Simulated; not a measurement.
## Tl2S (model cell, started as antifluorite): a soft mode frozen in

Wanted: the energy along a soft mode of Tl2S (model cell, started as antifluorite) and the structure at the end.

Calculated with an electronic-structure code; DFT LDA, scalar-relativistic, plane waves, PAW.

The structure was built from a prototype and need not be the compound's stable phase.

### 1. The starting structure

It takes space group Fm-3m (No. 225, cubic). The conventional cell has a = 7.029 Å, b = 7.029 Å, c = 7.029 Å, α = 90.00°, β = 90.00°, γ = 90.00°. Nearest to S lie 8 Tl at 3.04 Å. Nearest to Tl lie 4 S at 3.04 Å. Farther neighbours and most contacts between anions are not listed.

### 2. Response at finite wavevector

The cell comes from relaxations at this level that are not shown. Stability and thermal properties need the whole zone. Linear response on a 2×2×2 q mesh gives force constants as far as a supercell of that size would.

input.yaml

```yaml
crystal:
  lattice:
    - [0.0, 3.5145152509, 3.5145152509]
    - [3.5145152509, 0.0, 3.5145152509]
    - [3.5145152509, 3.5145152509, 0.0]
  atoms:
    - { symbol: S, position: [0.0, 0.0, 0.0] }
    - { symbol: Tl, position: [0.25, 0.25, 0.25] }
    - { symbol: Tl, position: [0.75, 0.75, 0.75] }
kpoints:
  mp_grid: { grid: [8, 8, 8] }
hamiltonian:
  xc: lda
scf:
  occupations: { method: gaussian, width: 0.01 }
output:
  eigenvalues: true
phonons:
  method: dfpt
  qmesh: [2, 2, 2]
  temperatures: { t_max: 1000, t_step: 50 }
  qpath:
    path:
      - [[0.0, 0.0, 0.0], [0.5, 0.0, 0.5], [0.625, 0.25, 0.625]]
      - [[0.375, 0.375, 0.75], [0.0, 0.0, 0.0], [0.5, 0.5, 0.5], [0.5, 0.25, 0.75], [0.5, 0.0, 0.5]]
    npoints: 10
```

Run with:

```sh
$ dft run input.yaml --threads 4 --pin off --max-ram 7168MiB --backend cpu --events-out ev --progress --plain --runs-dir out
```

Numbers of over 12 decimals in the logs are rounded to 6 here.

The log of the run:

```text
Warning: phonons: the dynamical matrix that this run interpolates holds no multipole term above the dipole-dipole one, and a site of this crystal is no centre of inversion, so its interpolated transverse optical and acoustic branches and sound speeds can stay off near Gamma, and the density of states and the thermodynamics with them. What a run solves at a wave vector of phonons.qpoints, Gamma apart, where the deck admits one, is free of this, and under fd what a larger phonons.supercell samples
Engine: dft, x86_64-unknown-linux-gnu
Pseudopotentials: kind: paw
Pseudopotential: S, paw, valence charge 6, recommended cutoff 420 eV (normal), S.paw
Pseudopotential: Tl, paw, valence charge 13, recommended cutoff 420 eV (normal), Tl.paw
Functional definition: SPW92
  exchange = slater_x
  correlation = pw_c
Crystal: 3 atoms, lattice volume = 86.821 Å³
Basis set: ecut = 420 eV, 1687 PW (Γ), exchange–correlation on 72×72×72 points (8 copies of the dense FFT grid, shifted against one another)
Bands: 20, of which v1, the nominal top of the filled ones, is band 16 counted from 1 (15 counted from 0)
Symmetry: 48 space group operations
k-points: 29 of 512
Non-local potential: S, projectors of the file, l = 0: 2, l = 1: 2, l = 2: 2
Non-local potential: Tl, projectors of the file, l = 0: 2, l = 1: 2, l = 2: 2, l = 3: 1
PAW form: soft (Blöchl's): semilocal exchange-correlation on the pseudo side does not see the compensation charge
PAW frozen core: S, regenerated for the run's functional, and the local potential with it (the file was generated under x = pbe(κ = 0.804, μ = 0.219515), c = pbe(β = 0.066725))
PAW frozen core: Tl, regenerated for the run's functional, and the local potential with it (the file was generated under x = pbe(κ = 0.804, μ = 0.219515), c = pbe(β = 0.066725))
PAW one-centre angular grid: S, 110 points (default); XC on 64 Gauss nodes
PAW one-centre angular grid: Tl, 590 points (default); XC on 64 Gauss nodes
Initial density: superposition of atomic densities (neutral atoms: chi_scale 0, normalization atom), corrected by the library's trained network
Initial wavefunctions: pseudopotential atomic-orbital guess
Functional: x = slater, c = lda
SCF iter   1: F=—  HF=-23163.174534 eV  |F-HF|=—  |Δ(HF+E_count)|=         —  Δρ=7.33e-3  dr2=8.65e-2  ethr=1.77e-3  ⟨swp⟩=5.8  Hψ=2724  notcnv=0
preconditioner: auto → none  [insulator: Δε(μ)=0.108 eV  Ē_g=11.613 eV  σ=0.010 eV  W_gap=1.00  n_scr=14 (ndim 8)  ℏωp=22.5 eV  f_vac=0.062  D(μ)=0.00/eV (n_scr^D=0)  ε∞_Penn≈4.8]
SCF iter   2: F=—  HF=-23163.158491 eV  |F-HF|=—  |Δ(HF+E_count)|=   1.60e-2  Δρ=4.69e-3  dr2=3.73e-2  ethr=2.70e-4  ⟨swp⟩=2.5  Hψ=1412  notcnv=0
SCF iter   3: F=—  HF=-23163.149155 eV  |F-HF|=—  |Δ(HF+E_count)|=   9.34e-3  Δρ=1.16e-3  dr2=1.08e-3  ethr=1.16e-4  ⟨swp⟩=2.0  Hψ=837  notcnv=0
SCF iter   4: F=—  HF=-23163.148880 eV  |F-HF|=—  |Δ(HF+E_count)|=   2.75e-4  Δρ=4.26e-4  dr2=8.04e-5  ethr=3.38e-6  ⟨swp⟩=1.4  Hψ=599  notcnv=0
SCF iter   5: F=—  HF=-23163.148854 eV  |F-HF|=—  |Δ(HF+E_count)|=   2.57e-5  Δρ=3.56e-5  dr2=5.36e-7  ethr=2.51e-7  ⟨swp⟩=2.2  Hψ=997  notcnv=0
SCF iter   6: F=—  HF=-23163.148856 eV  |F-HF|=—  |Δ(HF+E_count)|=   1.39e-6  Δρ=2.97e-6  dr2=5.44e-9  ethr=1.68e-9  ⟨swp⟩=1.7  Hψ=629  notcnv=0
SCF iter   7: F=—  HF=-23163.148856 eV  |F-HF|=—  |Δ(HF+E_count)|=   1.06e-9  Δρ=6.57e-7  dr2=1.50e-10  ethr=1.70e-11  ⟨swp⟩=2.0  Hψ=1008  notcnv=0
SCF iter   8: F=-23163.148856 eV  HF=-23163.148856 eV  |F-HF|=3.64e-12  |Δ(HF+E_count)|=  2.91e-11  Δρ=4.40e-8  dr2=9.00e-13  ethr=1.00e-12  ⟨swp⟩=5.1  Hψ=2558  notcnv=0
SCF 1 converged in 8 iterations: F = -23163.148856 eV  dr2 = 9.00e-13
  greatest PAW one-centre occupation: 0.964 electrons in one spin orbital (limit 2), on the Tl atom at site 2 (counted from 0), in its partial waves of l = 2
Initial density: read from a saved state, or passed on in memory by an earlier SCF of this step, an earlier step, the calling program or the single point that the run made first
iter 1 solved again at ethr=3.30e-8 eV; its pass at ethr=3.10e-3 eV (dr2=1.05e-5 eV) is discarded
SCF iter   1: F=—  HF=-23163.148859 eV  |F-HF|=—  |Δ(HF+E_count)|=         —  Δρ=4.81e-7  dr2=2.50e-10  ethr=3.30e-8  ⟨swp⟩=3.2  Hψ=4428  notcnv=0
eigensolver tolerance schedule: the retry pair's looser diagonalisation over-reported the residual by 42246.32 of it (diagonalisation noise at 0.82 of the residual, at the tolerance the schedule requests for it); recorded, not acted on — ethr = c·dr2/N_el stays at c = 1.0e-1
preconditioner: auto → none  [insulator: Δε(μ)=0.081 eV  Ē_g=11.674 eV  σ=0.010 eV  W_gap=1.00  n_scr=14 (ndim 8)  ℏωp=22.5 eV  f_vac=0.059  D(μ)=0.00/eV (n_scr^D=0)  ε∞_Penn≈4.7]
[...]
SCF 2 converged in 5 iterations: F = -23163.148856 eV  dr2 = 7.62e-12
k-points: 59 of 512 (irreducible under 8 space group operations, time reversal used)
[...]
eigensolver tolerance schedule: the retry pair's looser diagonalisation over-reported the residual by 226236.95 of it (diagonalisation noise at an unbounded share of the residual, at the tolerance the schedule requests for it); recorded, not acted on — ethr = c·dr2/N_el stays at c = 1.0e-1
preconditioner: auto → none  [insulator: Δε(μ)=0.081 eV  Ē_g=11.674 eV  n_scr=14 (ndim 8)  ℏωp=22.5 eV  f_vac=0.059  ε∞_Penn≈4.7]
[...]
SCF 3 converged in 3 iterations: F = -23163.148856 eV  dr2 = 1.31e-11
NSCF: frozen V_eff on 59 k-points
NSCF: frozen V_eff on 59 k-points
[...]
DFPT response loops at Γ: preconditioner auto → Resta (q_TF=auto, 2.310 Å⁻¹)  ε∞=27.2 (no band partly filled); β = 1.00, the filter's whole step (`scf.mixing.beta` (0.50) is not read by the response loops at its default; to damp them type it under 1.00, their step now; it binds the ground state too); Broyden in place of MSR1
k-points: 349 of 4096 (irreducible under 8 space group operations, time reversal used)
[...]
preconditioner: auto → none  [insulator: Δε(μ)=0.005 eV  Ē_g=11.669 eV  n_scr=14 (ndim 8)  ℏωp=22.5 eV  f_vac=0.059  ε∞_Penn≈4.7]
[...]
SCF iter  99: F=—  HF=-23163.148617 eV  |F-HF|=—  |Δ(HF+E_count)|=   4.47e-6  Δρ=2.07e-4  dr2=9.70e-5  ethr=2.57e-8  ⟨swp⟩=1.0  Hψ=15356  notcnv=0  recentre
SCF iter 100: F=—  HF=-23163.148617 eV  |F-HF|=—  |Δ(HF+E_count)|=   5.71e-7  Δρ=2.04e-4  dr2=9.46e-5  ethr=2.57e-8  ⟨swp⟩=1.0  Hψ=15356  notcnv=0
iter 1 solved again at ethr=2.22e-8 eV; its pass at ethr=3.10e-3 eV (dr2=7.11e-6 eV) is discarded
[...]
NSCF: frozen V_eff on 59 k-points
NSCF: frozen V_eff on 59 k-points
[...]
DFPT response loops at Γ: mixed as the last ones told, above
── the response to a field inside a basis, on 14×14×14 k-points: an SCF that follows is theirs, and a resumed run solves both again ──
Bands: 17, of which v1, the nominal top of the filled ones, is band 16 counted from 1 (15 counted from 0)
k-points: 280 of 2744 (irreducible under 12 space group operations)
Initial density: handed on by an earlier stage of this run
Initial wavefunctions: pseudopotential atomic-orbital guess (no wavefunctions were taken with the density)
Eigensolver: Dense (280 Hₖ)
SCF iter   1: F=—  HF=-23163.146957 eV  |F-HF|=—  |Δ(HF+E_count)|=         —  Δρ=3.11e-4  dr2=2.21e-4  ethr=1.00e-1
preconditioner: auto → none  [insulator: Δε(μ)=0.163 eV  Ē_g=10.127 eV  n_scr=14 (ndim 8)  ℏωp=22.5 eV  f_vac=0.059  ε∞_Penn≈6.0]
SCF iter   2: F=—  HF=-23163.146940 eV  |F-HF|=—  |Δ(HF+E_count)|=   1.64e-5  Δρ=2.73e-4  dr2=1.40e-4  ethr=6.90e-7
SCF iter   3: F=—  HF=-23163.146907 eV  |F-HF|=—  |Δ(HF+E_count)|=   3.34e-5  Δρ=5.06e-5  dr2=2.94e-6  ethr=4.36e-7
SCF iter   4: F=-23163.146907 eV  HF=-23163.146907 eV  |F-HF|=1.58e-8  |Δ(HF+E_count)|=   2.70e-7  Δρ=6.97e-6  dr2=5.66e-8  ethr=9.19e-9
SCF 1 converged in 4 iterations: F = -23163.146907 eV  dr2 = 5.66e-8
  greatest PAW one-centre occupation: 0.964 electrons in one spin orbital (limit 2), on the Tl atom at site 1 (counted from 0), in its partial waves of l = 2
DFPT response loops at Γ: preconditioner auto → Resta (q_TF=auto, 2.310 Å⁻¹)  ε∞=19.2 (no band partly filled); β = 1.00, the filter's whole step (`scf.mixing.beta` (0.50) is not read by the response loops at its default; to damp them type it under 1.00, their step now; it binds the ground state too); Broyden in place of MSR1
NSCF: frozen V_eff on 29 k-points
NSCF: frozen V_eff on 59 k-points
DFPT response loops at q = (0, 0, 0) (fractional): preconditioner auto → Resta (q_TF=auto, 2.310 Å⁻¹)  ε∞=27.2 (no band partly filled); β = 1.00, the filter's whole step (`scf.mixing.beta` (0.50) is not read by the response loops at its default; to damp them type it under 1.00, their step now; it binds the ground state too); Broyden in place of MSR1
NSCF: frozen V_eff on 300 k-points
DFPT response loops at q = (0, 0, -0.5) (fractional): mixed as the last ones told, above
NSCF: frozen V_eff on 190 k-points
DFPT response loops at q = (0, -0.5, -0.5) (fractional): mixed as the last ones told, above
SCF converged after 8 iterations
Free energy (F): -23163.148856 eV
Harris-Foulkes:  -23163.148856 eV  (|F-HF|=3.64e-12)
Internal energy: -23163.148856 eV  (E = F + TS)
E sigma→0 (E₀):  -23163.148856 eV
Fermi energy:    7.514179 eV
--- Per-component energies (eV) ---
  E_band       = -43.601206
  E_kinetic    = 771.079129
  E_local      = -2158.821809  (includes V_loc(G=0)·N_el)
  E_nonlocal   = 673.439873
  E_hartree    = 797.721846
  E_xc         = -554.474410
  E_vxc        = -374.031625  (∫ρ·V_xc dr)
  E_paw        = -20301.997343  (= ΣΔE_a)
  E_vpaw       = -550.710537  (= ΣTr[D̂ρ^β])
  E_aug_tail   = 0.000066  (compensation charges beyond the density's cutoff)
  E_ewald      = -2389.966284
  E_core_change = -0.129924  (= ΣΔE_core)
  E_smearing   = -0.000000  (= −TS)
  E_closure    = -0.000000  (closes the sum)
  Σ components = -23163.148856   (vs F -23163.148856, Δ=0.00e0)
--- Band table (eV; the first three rows and the last of 29) ---
  k-point 0: bands = [... 12 lower, 4.8451, 5.3277, 5.3277, 5.3277, 8.4456, 8.4456, 8.4456, 13.1696]
  k-point 1: bands = [... 12 lower, 4.2617, 5.2317, 5.2317, 5.5048, 8.6517, 8.6517, 9.2235, 12.6149]
  k-point 2: bands = [... 12 lower, 3.1902, 5.0380, 5.0380, 6.2048, 9.0748, 9.0748, 10.2058, 12.2470]
  k-point 28: bands = [... 12 lower, 1.0841, 3.6286, 6.5231, 6.5231, 8.2640, 8.9758, 11.8788, 11.8788]
--- Phonons (Γ-DFPT): 2 representative perturbations + reference (Σ response iterations 6) ---
  ASR residual: 6.152e-5 → 0.000e0 eV/Å²; symmetrization residual: 8.618e-6 eV/Å²
  ASR residual per site (eV/Å²): 2.59e-5 6.15e-5 6.15e-5
  Γ frequencies (cm⁻¹): 0.00 0.00 0.00 65.49 65.49 65.49 140.97 140.97 140.97
  Unit cell's response to a homogeneous field: 3 representative field directions (Σ response iterations 18)
  ε∞ (high-frequency dielectric tensor):
       55.575624     0.000000     0.000000
        0.000000    55.575624    -0.000000
        0.000000    -0.000000    55.575624
  ε⁰ (static dielectric tensor): not given — the deck does not say what the cell's rigid motions are, and on a molecule in a box or a wire the rigid rotations would enter the sum over the modes at Γ. For a crystal or a slab, whose only rigid motions are the translations, set phonons.rigid_motions: translations.
  Born effective charges Z* (e; rows j = field, columns β = displacement):
    site 0:
        -3.74366   -0.00000   -0.00000
         0.00000   -3.74366    0.00000
         0.00000    0.00000   -3.74366
    site 1:
         1.87183    0.00000   -0.00000
        -0.00000    1.87183    0.00000
        -0.00000   -0.00000    1.87183
    site 2:
         1.87183    0.00000    0.00000
        -0.00000    1.87183   -0.00000
         0.00000    0.00000    1.87183
  Z* charge neutrality: 4.384e-2 e pre-enforcement
  solved inside a basis spanned on the 8×8×8 k-mesh, on 14×14×14 k-points, which do not settle them: ε∞ is read to err by 1.5e3, Z* by 1.0e2 e; Z* is corrected for what the basis lacks
  optical modes at Γ without the LO–TO term, one row a degenerate level:
      ω (cm⁻¹)  modes    IR ((D/Å)²/amu)
         65.49      3             0.0000
        140.97      3            32.6292
  optical modes at Γ + LO–TO along q̂ = [1.0000, 0.0000, 0.0000]:
      ω (cm⁻¹)  modes    IR ((D/Å)²/amu)
         65.49      3             0.0000
        140.97      2            21.7528
        157.10      1            10.8764
  optical modes at Γ + LO–TO along q̂ = [0.0000, 1.0000, 0.0000]:
      ω (cm⁻¹)  modes    IR ((D/Å)²/amu)
         65.49      3             0.0000
        140.97      2            21.7528
        157.10      1            10.8764
  optical modes at Γ + LO–TO along q̂ = [0.0000, 0.0000, 1.0000]:
      ω (cm⁻¹)  modes    IR ((D/Å)²/amu)
         65.49      3             0.0000
        140.97      2            21.7528
        157.10      1            10.8764
--- Phonons (arbitrary-q DFPT): 3 irreducible q on the 2×2×2 mesh ---
  q = [0.0000, 0.0000, 0.0000] (star 1, of the zone-centre solve; hermiticity 7.93e-6, symmetrization 4.41e-12): -0.00 -0.00 0.00 65.49 65.49 65.49 140.97 140.97 140.97
  q = [0.0000, 0.0000, -0.5000] (star 4, 2 solved perturbations on 150 of 512 k-point pairs; hermiticity 1.06e-5, symmetrization 3.66e-12): 20.49 20.49 52.93 54.65 54.65 65.83 109.82 128.63 128.63
  q = [0.0000, -0.5000, -0.5000] (star 3, 4 solved perturbations in 308 linear systems a pass and spin channel, the states on 95 of 512 k-point pairs; hermiticity 6.33e-6, symmetrization 3.07e-13): -63.76 -63.76 35.32 38.23 38.23 74.55 97.35 97.35 167.32
  sum rule: each row above includes the acoustic sum rule's correction from the zone centre's row sums; it moved no ω² by more than (0.47 cm⁻¹)²
  mesh force constants: q→R imaginary residual 3.76e-17; ASR residual 6.152e-5 → 0.000e0 eV/Å²; symmetrization residual 2.665e-15 eV/Å²
  interpolated dispersion: 63 rows × 9 modes
  density of states and harmonic sums: on the 16×16×16 q-mesh, interpolated from the force constants of a 2×2×2 supercell (with the dipole–dipole term)
  largest difference from the sums on the solved wave vectors: F 2.74e-2 eV, S 3.21e-5 and C_V 5.79e-6 eV/K
  zero-point energy: 0.037099 eV/cell   skipped modes (ω ≤ 0): 157, of them read as no rigid motion or as one in doubt: 154 (1.069e0 modes/cell left out, lowest -63.76 cm⁻¹)   left out of the sums: 1.19e-1 of the cell's modes: C_V's classical limit lies that fraction below 3 k_B per atom; for a crystal, a wire or a layer, F and S can be off by more, and a phonons.interpolated_qmesh denser along its periods is the remedy for the sampling
```

Run time: 4.7 min. Hardware: 4 threads of AMD EPYC 7R43, shared host; peak memory 1.2 GiB; 14 min of CPU time.

This step gave:

* gap on the k-mesh: 0.08124 eV
* volume per atom: 28.94 Å³
* sum-rule residual before enforcement: 6.15e-5 eV/Å²
* miss of the charge sum rule: 0.04384 e
* estimated error of the dielectric tensor: 1513
* estimated error of the Born charges: 103.8 e
* lowest frequency on the path: -63.76 cm⁻¹
* point group: m-3m
* highest frequency on the path or at a solved wavevector: 167.3 cm⁻¹
* highest optical mode at the zone centre (no LO-TO term): 141.0 cm⁻¹
* lowest optical zone-centre mode: 65.49 cm⁻¹
* mean high-frequency dielectric constant: 55.58
* largest Born charge (third of the trace): -3.744 e
* top of the zone-centre spectrum with the field: 157.1 cm⁻¹
* lowest mode on the q mesh (acoustic modes at Γ apart): -63.76 cm⁻¹

Frequencies (cm⁻¹) solved at each irreducible wavevector; negative means imaginary. Frequencies by wavevector, by row:

```tsv
q in reciprocal lattice units	star	mode 1	mode 2	mode 3	mode 4	mode 5	mode 6	mode 7	mode 8	mode 9
0 0 0	1	0	0	0	65.5	65.5	65.5	141	141	141
0 0 -0.5	4	20.5	20.5	52.9	54.6	54.6	65.8	109.8	128.6	128.6
0 -0.5 -0.5	3	-63.8	-63.8	35.3	38.2	38.2	74.5	97.3	97.3	167.3
```

Interpolated from a 2×2×2 q mesh, with the LO-TO term (at Γ the limit along the path; where Γ stands inside the path, tables give the limit on arrival). The phonon branches at the labelled points (cm⁻¹):

```tsv
point	branch 1	branch 2	branch 3	branch 4	branch 5	branch 6	branch 7	branch 8	branch 9
Γ	0	0	0	66	66	66	141	141	157
halfway	-24	-24	52	53	56	56	116	116	164
X	-64	-64	35	38	38	74	97	97	167
halfway	-57	-56	35	40	40	74	97	99	162
U	-40	-25	36	41	43	72	98	106	147
jump to K	-40	-25	36	41	43	72	98	106	147
halfway	-7	22	48	53	58	62	121	136	136
Γ	0	0	0	66	66	66	141	141	157
halfway	15	15	39	60	61	61	135	135	138
L	20	20	53	55	55	66	110	129	129
halfway	-20	31	42	50	50	69	103	124	128
W	-57	35	40	41	41	73	97	126	126
halfway	-60	-37	35	39	42	74	97	102	156
X	-64	-64	35	38	38	74	97	97	167
```

The phonon branches as a text plot (rows in cm⁻¹):

```
    162 |  *************                                      ***
    153 |**             **        *********                  *
    143 |**               *      ********* *                *
    134 |  **              *   ** ***     *******          *
    124 |    **             ******            *  ***********
    114 |      *           ****                ****
    105 |       **      *****                      *****    ***
     95 |         *********                             *********
     85 |
     76 |           *******                              ********
     66 |****    ***       **** ************    *********
     57 |   *****            *******        **********
     47 |    ** **        *******            *     ******* ***
     37 |   *     **********     *          *          **********
     28 |                  *****  **      **       ****
     18 |  *                 ** *****    *  *********       *
      8 | *                 *  *    **  ****
     -1 |**                          ****            *
    -11 |  **                   *****
    -20 |    ***           *                          *      *
    -30 |       *        **                            *
    -40 |                **                             *
    -49 |        *      *                                     *
    -59 |         ******                                 ********
         Γ           X  U|K            Γ         L        W     X
```

Symmetry leaves 3 wavevectors to solve. The lowest mode among them, the acoustic zeros apart, lies at q = (0, -0.5, -0.5) and is imaginary, 63.8i cm⁻¹, so the energy falls along it.

(Part 1 of 3 ends here.)

[Logs are printed without paths, hosts, clocks, repeated set-up lines and the standing remarks that a program may print on its own settings, such as how far it seeks lower states.]

[Hosts, paths, dates, database ids (printed as entryN), source tags and the programs' standing remarks are cut or masked in the printed files.]
